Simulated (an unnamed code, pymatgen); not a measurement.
# Powder pattern of BaNiCl6

Space group R-3m (no. 166), a = 9.1753 Å, c = 7.6666 Å.

| site | atom | x | y | z |
| --- | --- | --- | --- | --- |
| 3b | Ba | 0 | 0 | 1/2 |
| 3a | Ni | 0 | 0 | 0 |
| 18h | Cl | 0.2195 | 0.4390 | 0.4981 |

A made-up structure: cell and coordinates come from a PBEsol relaxation of a made-up starting structure.

Predict the lines for Cu Kα (mean) X-rays, λ = 1.54184 Å, 10° to 55° (all lines), with no thermal factor.

| 2θ (°) | d (Å) | I | hkl |
| --- | --- | --- | --- |
| 16.064 | 5.5173 | 2.3 | 101 |
| 19.348 | 4.5877 | 100.0 | 110 |
| 25.247 | 3.5275 | 0.7 | 021 |
| 25.805 | 3.4526 | 32.3 | 012 |
| 32.005 | 2.7964 | 57.2 | 211 |
| 32.456 | 2.7586 | 10.5 | 202 |
| 33.843 | 2.6487 | 5.5 | 300 |
| 35.115 | 2.5555 | 15.9 | 003 |
| 38.063 | 2.3641 | 98.9 | 122 |
| 39.277 | 2.2938 | 19.6 | 220 |
| 40.402 | 2.2325 | 3.0 | 113 |
| 42.689 | 2.1181 | 0.1 | 131 |
| 47.268 | 1.9230 | 7.2 | 401 |
| 47.594 | 1.9106 | 8.0 | 312 |
| 48.882 | 1.8632 | 6.4 | 104 |
| 49.566 | 1.8391 | 0.5 | 303 |
| 51.531 | 1.7735 | 0.2 | 321 |
| 51.837 | 1.7638 | 17.0 | 042 |
| 52.795 | 1.7340 | 14.7 | 410 |
| 53.049 | 1.7263 | 2.5 | 024 |
| 53.695 | 1.7070 | 2.3 | 223 |

The strongest lines are 110 at 19.35°, 122 at 38.06° and 211 at 32.01°. These are simulated lines (pymatgen; kinematic powder X-ray diffraction, neutral independent atoms without anomalous dispersion, Lorentz-polarisation factor of an unpolarised beam without monochromator). In this Laue class inequivalent planes fall at the same angle; a line is named by one strong member, which may differ between radiations.

Intensity goes as |F|² × multiplicity × Lorentz-polarisation factor, with F = Σ f exp(−B s²) × Σ exp 2πi(hx + ky + lz) over the elements, s = sin θ/λ (f in electrons):

| hkl | s (Å⁻¹) | Ba: f·T × phase sum | Ni: f·T × phase sum | Cl: f·T × phase sum | abs F | m | LP | I |
| --- | --- | --- | --- | --- | --- | --- | --- | --- |
| 110 | 0.109 | 50.55 × (3.00) | 25.48 × (3.00) | 14.95 × (-0.53) | 220.2 | 6 | 67.9 | 100.0 |
| 202 | 0.181 | 45.79 × (3.00) | 22.84 × (3.00) | 12.57 × (-6.59) | 123.0 | 6 | 22.8 | 10.5 |
| 021 | 0.142 | 48.43 × (-3.00) | 24.28 × (3.00) | 13.87 × (6.91) | 23.4 | 6 | 39.0 | 0.7 |

For 110, |F| is 44 % of what all atoms in phase would give; for 021 it is 5 %.

What the underlying runs cost (BaNiCl6), all on 4 threads of Arm Neoverse V1, shared host:

| program | run | level | atoms | k-mesh | cutoff | wall time |
| --- | --- | --- | --- | --- | --- | --- |
| pymatgen | X-ray powder pattern | – | – | – | – | 1.3 s |
| unnamed code | cell relaxation | PBEsol, spin-polarised | 8 | 5×5×5 | 420 eV | 62 s |

[A formula made up here can match a known compound.]
